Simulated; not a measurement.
# Ni wire along [110], 8 atoms a period: bands by functional and under strain, part 2 of 3

Wanted: the relaxed geometry and the bands of the Ni wire along [110], 8 atoms a period.

DFT PBE, plane waves, PAW; relaxation of a wire's period (the session's first sound run).

So far, absolute moment (μB): step 2 (relaxation of atoms and period) 6.85.

**3. Bands of the perfect wire**

This step: DFT PBE, plane waves, PAW; channels and complex bands of a perfect wire.

At the relaxed period the Bloch states of the perfect wire are found at each energy: those that move forward count the open channels, and those that decay describe how a disturbance dies away inside the wire itself. An energy step of 0.035 eV is under the 0.039 eV that the program asks for its thermal average at 300 K.

File input.yaml:

```yaml
crystal:
  lattice:
    - [10.32, 0.0, 0.0]
    - [0.0, 11.778, 0.0]
    - [0.0, 0.0, 2.3838343238]
  atoms:
    - { symbol: Ni, position: [0.317122958, 0.693639247, 0.0], spin: 0.82 }
    - { symbol: Ni, position: [0.342024099, 0.5, 0.0], spin: 0.82 }
    - { symbol: Ni, position: [0.682877042, 0.693639247, 0.0], spin: 0.82 }
    - { symbol: Ni, position: [0.657975901, 0.5, 0.0], spin: 0.82 }
    - { symbol: Ni, position: [0.5, 0.381430859, 0.5], spin: 0.7 }
    - { symbol: Ni, position: [0.5, 0.618569141, 0.5], spin: 0.7 }
    - { symbol: Ni, position: [0.317122958, 0.306360753, 0.0], spin: 0.82 }
    - { symbol: Ni, position: [0.682877042, 0.306360753, 0.0], spin: 0.82 }
magnetization:
  spin_polarized: true
kpoints:
  mp_grid: { grid: [1, 1, 34] }
  band_path: { path: ["Γ", Z], npoints: 50 }
scf:
  occupations: { method: fermi_dirac, width: 0.05 }
hamiltonian:
  xc: pbe
output:
  transmission:
    e_range: [-2, 2]
    de: 0.035
    kmesh: [1, 1]
    reduced_basis: true
    leads: [[0, 0]]
  dos: { e_range: [-5, 4] }
  write_potential: true
  write_density: true
  volumetric_format: npy
  elf: true
```

On the command line:

```console
dft run input.yaml --threads 8 --pin off --max-ram 16384MiB --backend cpu --events-out ev --progress --plain --runs-dir out
```

Numbers of over 12 decimals in the logs are rounded to 6 here.

The program printed:

```text
Engine: dft, aarch64-unknown-linux-gnu
Pseudopotentials: kind: paw
Pseudopotential: Ni, paw, valence charge 18, recommended cutoff 420 eV (normal), Ni.paw
Functional definition: PBE
  parameter kappa = 0.804
  parameter beta = 0.066725
  exchange = pbe_x(kappa = kappa, mu = beta*pi^2/3)
  correlation = pbe_c(beta = beta)
Crystal: 8 atoms, lattice volume = 289.753 Å³
Basis set: ecut = 420 eV, 5591 PW (Γ)
Bands: 91, of which v1, the nominal top of the filled ones, is band 72 counted from 1 (71 counted from 0)
Symmetry: 8 space group operations
Space group: Pmmm (ITA 47), of the structure as read, at distance tolerance 6.6e-5 Å
Magnetic group: BNS 47.249 (UNI 347), of the structure as read, at distance tolerance 6.6e-5 Å
k-points: 18 of 34
Non-local potential: Ni, projectors of the file, l = 0: 3, l = 1: 2, l = 2: 3, l = 3: 1
PAW form: soft (Blöchl's): semilocal exchange-correlation on the pseudo side does not see the compensation charge
PAW one-centre angular grid: Ni, 590 points (default); XC on 64 Gauss nodes
Initial density: superposition of atomic densities (neutral atoms: chi_scale 0, normalization atom)
Starting moments: Σ|m| = 6.32 μB on 8 of 8 sites
Initial wavefunctions: pseudopotential atomic-orbital guess
Functional: x = pbe(κ = 0.804, μ = 0.219515), c = pbe(β = 0.066725)
SCF iter   1: F=—  HF=-46700.651534 eV  |F-HF|=—  |Δ(HF+E_count)|=         —  Δρ=3.06e-2 (↑3.06e-2 ↓2.40e-2)  dr2=1.44e1  dr2_m=1.11e0  M=7.199 μB ∫|m|=7.500 μB  β_m=0.30  ethr=3.10e-3  ⟨swp⟩=8.4  Hψ=15420  notcnv=0  defer=49
Mixer restart at iter 1: flushing history
preconditioner: auto → LDOS  [metal: Δε(μ)=0.009 eV  Ē_g=6.379 eV  σ=0.050 eV  W_gap=0.04  n_scr=50 (ndim 8)  ℏωp=19.5 eV  f_vac=0.558  D(μ)=16.64/eV (n_scr^D=160)]
spin=Collinear: LDOS preconditioning applied to the charge; magnetization (m = ρ↑ − ρ↓) channel mixes plain (no charge-response kernel on spin).
SCF iter   2: F=—  HF=-46702.653278 eV  |F-HF|=—  |Δ(HF+E_count)|=    2.00e0  Δρ=2.24e-2 (↑2.24e-2 ↓1.25e-2)  dr2=3.65e0  dr2_m=4.13e-1  M=6.939 μB ∫|m|=7.347 μB  β_m=0.41  ethr=3.10e-3  ⟨swp⟩=2.9  Hψ=5556  notcnv=0  defer=304
SCF iter   3: F=—  HF=-46707.449985 eV  |F-HF|=—  |Δ(HF+E_count)|=    4.80e0  Δρ=1.01e-2 (↑4.80e-3 ↓1.01e-2)  dr2=2.56e-1  dr2_m=1.04e-1  M=6.785 μB ∫|m|=7.342 μB  β_m=0.44  ethr=2.54e-3  ⟨swp⟩=2.8  Hψ=5339  notcnv=0  defer=310
SCF iter   4: F=—  HF=-46708.680245 eV  |F-HF|=—  |Δ(HF+E_count)|=    1.23e0  Δρ=5.97e-3 (↑3.85e-3 ↓5.97e-3)  dr2=1.92e-1  dr2_m=1.62e-2  M=6.433 μB ∫|m|=7.086 μB  β_m=0.70  ethr=1.78e-4  ⟨swp⟩=2.8  Hψ=5388  notcnv=0  defer=312
SCF iter   5: F=—  HF=-46709.442956 eV  |F-HF|=—  |Δ(HF+E_count)|=   7.63e-1  Δρ=4.72e-3 (↑2.67e-3 ↓4.72e-3)  dr2=7.26e-2  dr2_m=2.13e-2  M=6.163 μB ∫|m|=6.914 μB  β_m=0.77  ethr=1.33e-4  ⟨swp⟩=3.4  Hψ=6160  notcnv=0  defer=312
SCF iter   6: F=—  HF=-46709.489307 eV  |F-HF|=—  |Δ(HF+E_count)|=   4.64e-2  Δρ=5.67e-3 (↑1.75e-3 ↓5.67e-3)  dr2=9.37e-2  dr2_m=1.28e-2  M=6.047 μB ∫|m|=6.810 μB  β_m=0.89  ethr=5.05e-5  ⟨swp⟩=2.6  Hψ=5385  notcnv=0  defer=320
SCF iter   7: F=—  HF=-46709.491118 eV  |F-HF|=—  |Δ(HF+E_count)|=   1.81e-3  Δρ=9.40e-4 (↑4.17e-4 ↓9.40e-4)  dr2=3.26e-3  dr2_m=7.55e-4  M=6.041 μB ∫|m|=6.808 μB  β_m=0.85  ethr=5.05e-5  ⟨swp⟩=2.0  Hψ=5074  notcnv=0  defer=321
SCF iter   8: F=—  HF=-46709.491035 eV  |F-HF|=—  |Δ(HF+E_count)|=   8.27e-5  Δρ=4.95e-4 (↑2.09e-4 ↓4.95e-4)  dr2=8.69e-4  dr2_m=1.24e-4  M=6.041 μB ∫|m|=6.807 μB  β_m=0.81  ethr=2.26e-6  ⟨swp⟩=2.0  Hψ=5051  notcnv=0  defer=321
SCF iter   9: F=—  HF=-46709.490891 eV  |F-HF|=—  |Δ(HF+E_count)|=   1.45e-4  Δρ=1.38e-4 (↑7.42e-5 ↓1.38e-4)  dr2=8.65e-5  dr2_m=9.14e-6  M=6.043 μB ∫|m|=6.807 μB  β_m=0.76  ethr=6.03e-7  ⟨swp⟩=2.0  Hψ=4791  notcnv=0  defer=321
SCF iter  10: F=—  HF=-46709.490875 eV  |F-HF|=—  |Δ(HF+E_count)|=   1.53e-5  Δρ=5.45e-5 (↑1.28e-5 ↓5.45e-5)  dr2=8.63e-6  dr2_m=1.75e-6  M=6.043 μB ∫|m|=6.806 μB  β_m=0.75  ethr=6.01e-8  ⟨swp⟩=2.0  Hψ=4732  notcnv=0  defer=321
SCF iter  11: F=—  HF=-46709.490875 eV  |F-HF|=—  |Δ(HF+E_count)|=   4.55e-7  Δρ=3.01e-5 (↑1.22e-5 ↓3.01e-5)  dr2=2.80e-6  dr2_m=5.26e-7  M=6.043 μB ∫|m|=6.806 μB  β_m=0.68  ethr=5.99e-9  ⟨swp⟩=2.0  Hψ=4776  notcnv=0  defer=321
SCF iter  12: F=—  HF=-46709.490875 eV  |F-HF|=—  |Δ(HF+E_count)|=   9.56e-8  Δρ=1.02e-5 (↑2.48e-6 ↓1.02e-5)  dr2=2.27e-7  dr2_m=8.33e-8  M=6.043 μB ∫|m|=6.806 μB  β_m=0.84  ethr=1.95e-9  ⟨swp⟩=2.0  Hψ=4641  notcnv=0  defer=321
SCF iter  13: F=—  HF=-46709.490875 eV  |F-HF|=—  |Δ(HF+E_count)|=   1.13e-7  Δρ=4.84e-6 (↑2.13e-6 ↓4.84e-6)  dr2=8.52e-8  dr2_m=9.91e-9  M=6.043 μB ∫|m|=6.806 μB  β_m=0.79  ethr=1.58e-10  ⟨swp⟩=2.2  Hψ=4863  notcnv=0  defer=321
SCF iter  14: F=—  HF=-46709.490875 eV  |F-HF|=—  |Δ(HF+E_count)|=   2.39e-9  Δρ=6.45e-6 (↑1.55e-6 ↓6.45e-6)  dr2=1.78e-7  dr2_m=1.77e-8  M=6.043 μB ∫|m|=6.806 μB  β_m=0.77  ethr=5.92e-11  ⟨swp⟩=2.0  Hψ=4612  notcnv=0  defer=321
SCF iter  15: F=-46709.490875 eV  HF=-46709.490875 eV  |F-HF|=3.71e-8  |Δ(HF+E_count)|=   5.49e-9  Δρ=2.97e-6 (↑8.21e-7 ↓2.97e-6)  dr2=3.96e-8  dr2_m=3.35e-9  M=6.043 μB ∫|m|=6.806 μB  ethr=5.92e-11  ⟨swp⟩=11.0  Hψ=11868  notcnv=0
SCF 1 converged in 15 iterations: F = -46709.490875 eV  dr2 = 3.96e-8
[...]
transmission: 5 of 10 steps passed
```

Run time: 69 min. Hardware: 8 threads of Arm Neoverse V2, shared host; peak memory 11 GiB.

The run was cut off at the time limit after its SCF cycle had converged; no result of it is taken.

**4. Levels at the same atoms, level LDA, cutoff 420 eV**

This step: DFT LDA, plane waves, PAW; bands of a perfect wire at the PBE geometry.

The atoms stay at the PBE geometry and the functional changes. At fixed atoms LDA and the gradient-corrected functionals usually give like bands; this run checks that. Against the first PBE run of this kind, the mesh along the wire has 26 points against 34.

Changes to input.yaml since step 3:

```diff
@@ -17,3 +17,3 @@
 kpoints:
-  mp_grid: { grid: [1, 1, 34] }
+  mp_grid: { grid: [1, 1, 26] }
   band_path: { path: ["Γ", Z], npoints: 50 }
@@ -22,14 +22,2 @@
 hamiltonian:
-  xc: pbe
-output:
-  transmission:
-    e_range: [-2, 2]
-    de: 0.035
-    kmesh: [1, 1]
-    reduced_basis: true
-    leads: [[0, 0]]
-  dos: { e_range: [-5, 4] }
-  write_potential: true
-  write_density: true
-  volumetric_format: npy
-  elf: true
+  xc: lda
```

The program printed:

```text
[...]
Crystal: 8 atoms, lattice volume = 289.753 Å³
Basis set: ecut = 420 eV, 5591 PW (Γ)
Bands: 91, of which v1, the nominal top of the filled ones, is band 72 counted from 1 (71 counted from 0)
Symmetry: 8 space group operations
[...]
k-points: 14 of 26
[...]
Starting moments: Σ|m| = 6.32 μB on 8 of 8 sites
[...]
SCF iter   1: F=—  HF=-46167.931182 eV  |F-HF|=—  |Δ(HF+E_count)|=         —  Δρ=2.75e-2 (↑2.49e-2 ↓2.75e-2)  dr2=1.44e1  dr2_m=9.68e-1  M=7.115 μB ∫|m|=7.378 μB  β_m=0.30  ethr=3.10e-3  ⟨swp⟩=8.5  Hψ=12153  notcnv=0  defer=26
[...]
SCF iter  15: F=-46176.471851 eV  HF=-46176.471851 eV  |F-HF|=9.42e-9  |Δ(HF+E_count)|=   1.31e-9  Δρ=1.42e-6 (↑5.41e-7 ↓1.42e-6)  dr2=1.10e-8  dr2_m=9.93e-10  M=5.921 μB ∫|m|=6.490 μB  ethr=7.83e-12  ⟨swp⟩=11.3  Hψ=10631  notcnv=0
SCF 1 converged in 15 iterations: F = -46176.471851 eV  dr2 = 1.10e-8
[...]
NSCF: frozen V_eff on 51 k-points
SCF converged after 15 iterations
Magnetization: 5.9211 μB (74.9605 up, 69.0395 down)
Absolute magnetization: 6.4949 μB (∫|ρ↑−ρ↓|, with the PAW one-centre terms)
[...]
Per-site moments (μB) at R_I (Å): [(0.787198, 0.946735), (0.801271, 0.946735), (0.787198, 0.946735), (0.801271, 0.946735), (0.669152, 0.983332), (0.669152, 0.983332), (0.787198, 0.946735), (0.787198, 0.946735)]
Free energy (F): -46176.471851 eV
[...]
Internal energy: -46176.347425 eV  (E = F + TS)
E sigma→0 (E₀):  -46176.409638 eV
Entropy (-TS):   -0.124426 eV (-15.553 meV/atom)
Fermi energy:    2.065915 eV
[...]
--- Band table (eV; the first three rows and the last of 28) ---
  k-point 0 ↑: bands = [... 68 lower, 1.2669, 1.3235, 1.4190, 1.4673, 1.5464, 1.5775, 1.5978, 1.6106, ... 15 higher]
  k-point 1 ↑: bands = [... 68 lower, 1.2838, 1.3384, 1.3876, 1.4447, 1.5204, 1.5390, 1.5934, 1.6111, ... 15 higher]
  k-point 2 ↑: bands = [... 68 lower, 1.2982, 1.3010, 1.3534, 1.4219, 1.4576, 1.4680, 1.5035, 1.5612, ... 15 higher]
  k-point 13 ↓: bands = [... 68 lower, 2.3434, 2.4742, 2.7260, 2.7398, 3.6539, 4.0328, 4.3926, 5.2280, ... 15 higher]
```

Elapsed: 22 s, on 8 threads; peak memory 1.9 GiB; 2.8 min of CPU time.

This step gave:

| Item | Value |
| --- | --- |
| energy at zero smearing | -46176.4096 eV |
| total moment | 5.921 μB |
| absolute moment | 6.495 μB |
| band gap | 0 eV |

Bands cross the Fermi level, with an absolute moment of 6.49 μB a cell.

**5. Another level of theory, level PBEsol, cutoff 420 eV**

This step: DFT PBEsol, plane waves, PAW; bands of a perfect wire at the PBE geometry.

The atoms stay at the PBE geometry and the functional changes. At fixed atoms LDA and the gradient-corrected functionals usually give like bands; this run checks that. Against the first PBE run of this kind, the mesh along the wire has 26 points against 34.

Changes to input.yaml since step 4:

```diff
@@ -22,2 +22,2 @@
 hamiltonian:
-  xc: lda
+  xc: pbesol
```

The program printed:

```text
[...]
Crystal: 8 atoms, lattice volume = 289.753 Å³
Basis set: ecut = 420 eV, 5591 PW (Γ)
Bands: 91, of which v1, the nominal top of the filled ones, is band 72 counted from 1 (71 counted from 0)
Symmetry: 8 space group operations
[...]
k-points: 14 of 26
[...]
Starting moments: Σ|m| = 6.32 μB on 8 of 8 sites
[...]
k-point 0 ↑: bands = [... 68 lower, 1.4831, 1.5470, 1.6378, 1.7027, 1.7791, 1.8123, 1.8192, 1.8322, ... 15 higher]
  k-point 1 ↑: bands = [... 68 lower, 1.4983, 1.5612, 1.6059, 1.6811, 1.7541, 1.7639, 1.8144, 1.8378, ... 15 higher]
  k-point 2 ↑: bands = [... 68 lower, 1.5183, 1.5205, 1.5767, 1.6538, 1.6823, 1.7033, 1.7278, 1.7816, ... 15 higher]
  k-point 13 ↓: bands = [... 68 lower, 2.6566, 2.7848, 3.0386, 3.0541, 3.8241, 4.2429, 4.6378, 5.4422, ... 15 higher]
[key lines of the parts left out:]
SCF converged after 14 iterations
Magnetization: 6.0245 μB (75.0123 up, 68.9877 down)
Free energy (F): -46430.090267 eV
Fermi energy:    2.351616 eV
```

Elapsed: 22 s, on 8 threads; peak memory 1.9 GiB; 2.8 min of CPU time.

Bands cross the Fermi level, with an absolute moment of 6.76 μB a cell.

For the absolute moment, step 4 gave 6.49 μB; this run, with PBEsol PBE, gives 6.76 μB (+4 %).

**6. Another level of theory, level r2SCAN, cutoff 500 eV**

This step: DFT r2SCAN, plane waves, PAW; bands of a perfect wire at the PBE geometry.

The atoms stay at the PBE geometry and the functional changes. r2SCAN also reads the kinetic-energy density; it often gives larger moments and wider gaps than PBE, at a higher cost. Against the first PBE run of this kind, the cutoff is 500 eV against 420 and the mesh along the wire has 26 points against 34.

Changes to input.yaml since step 5:

```diff
@@ -22,2 +22,2 @@
 hamiltonian:
-  xc: pbesol
+  xc: r2scan
```

The program printed:

```text
[...]
Crystal: 8 atoms, lattice volume = 289.753 Å³
Basis set: ecut = 500 eV, 7395 PW (Γ), exchange–correlation on 320×360×72 points (64 copies of the dense FFT grid, shifted against one another)
Bands: 91, of which v1, the nominal top of the filled ones, is band 72 counted from 1 (71 counted from 0)
Symmetry: 8 space group operations
[...]
k-points: 14 of 26
[...]
k-point 0 ↑: bands = [... 68 lower, 1.2805, 1.4020, 1.4295, 1.5163, 1.5817, 1.5832, 1.6100, 1.6305, ... 15 higher]
  k-point 1 ↑: bands = [... 68 lower, 1.2607, 1.3846, 1.3947, 1.4930, 1.5271, 1.5664, 1.5782, 1.5974, ... 15 higher]
  k-point 2 ↑: bands = [... 68 lower, 1.2146, 1.2645, 1.3692, 1.4246, 1.4570, 1.4640, 1.5268, 1.5691, ... 15 higher]
  k-point 13 ↓: bands = [... 68 lower, 3.2478, 3.3389, 3.5006, 3.5252, 3.8082, 4.2408, 4.9815, 5.5057, ... 15 higher]
[key lines of the parts left out:]
SCF converged after 40 iterations
Magnetization: 6.7266 μB (75.3633 up, 68.6367 down)
Free energy (F): -46753.131271 eV
Fermi energy:    2.515673 eV
```

The job ended after 3.3 min (8 threads; peak memory 3.7 GiB; 26 min of CPU time).

Bands cross the Fermi level, with an absolute moment of 8.01 μB a cell.

Between step 4 and this run (r2SCAN PBE and cutoff 500 eV) the value for the absolute moment moves from 6.49 μB to 8.01 μB (+23 %).

**7. Levels at the same atoms, level PBE, no spin, cutoff 420 eV**

This step: DFT PBE, plane waves, PAW; bands of a perfect wire at the PBE geometry.

The same atoms without spin show what the magnetic order does to the bands. Against the first PBE run of this kind, the mesh along the wire has 26 points against 34.

File input.yaml:

```yaml
crystal:
  lattice:
    - [10.32, 0.0, 0.0]
    - [0.0, 11.778, 0.0]
    - [0.0, 0.0, 2.3838343238]
  atoms:
    - { symbol: Ni, position: [0.317122958, 0.693639247, 0.0] }
    - { symbol: Ni, position: [0.342024099, 0.5, 0.0] }
    - { symbol: Ni, position: [0.682877042, 0.693639247, 0.0] }
    - { symbol: Ni, position: [0.657975901, 0.5, 0.0] }
    - { symbol: Ni, position: [0.5, 0.381430859, 0.5] }
    - { symbol: Ni, position: [0.5, 0.618569141, 0.5] }
    - { symbol: Ni, position: [0.317122958, 0.306360753, 0.0] }
    - { symbol: Ni, position: [0.682877042, 0.306360753, 0.0] }
kpoints:
  mp_grid: { grid: [1, 1, 26] }
  band_path: { path: ["Γ", Z], npoints: 50 }
scf:
  occupations: { method: fermi_dirac, width: 0.05 }
hamiltonian:
  xc: pbe
```

The program printed:

```text
[...]
Crystal: 8 atoms, lattice volume = 289.753 Å³
Basis set: ecut = 420 eV, 5591 PW (Γ)
Bands: 87, of which v1, the nominal top of the filled ones, is band 72 counted from 1 (71 counted from 0)
Symmetry: 8 space group operations
[...]
k-points: 14 of 26
[...]
--- Band table (eV; the first three rows and the last of 14) ---
  k-point 0: bands = [... 68 lower, 2.1129, 2.1886, 2.2120, 2.2918, 2.2953, 2.3763, 2.4542, 2.4553, ... 11 higher]
  k-point 1: bands = [... 68 lower, 2.1197, 2.2008, 2.2564, 2.2658, 2.2895, 2.3427, 2.4224, 2.4250, ... 11 higher]
  k-point 2: bands = [... 68 lower, 2.1075, 2.1434, 2.1942, 2.2270, 2.2864, 2.2950, 2.3158, 2.4081, ... 11 higher]
  k-point 13: bands = [... 68 lower, 2.3628, 2.4763, 2.6738, 2.6815, 3.9448, 4.2428, 4.5390, 5.4590, ... 11 higher]
[key lines of the parts left out:]
SCF converged after 13 iterations
Free energy (F): -46708.946654 eV
Fermi energy:    2.324232 eV
```

It took 8.9 s on 8 threads; peak memory 1.4 GiB; 69 s of CPU time.

Bands cross the Fermi level.

[end of part 2 of 3]

[Logs are printed without paths, hosts, clocks, repeated set-up lines and the standing remarks that a program may print on its own settings, such as how far it seeks lower states.]

[Hosts, paths, dates, database ids (printed as entryN), source tags and the programs' standing remarks are cut or masked in the printed files.]
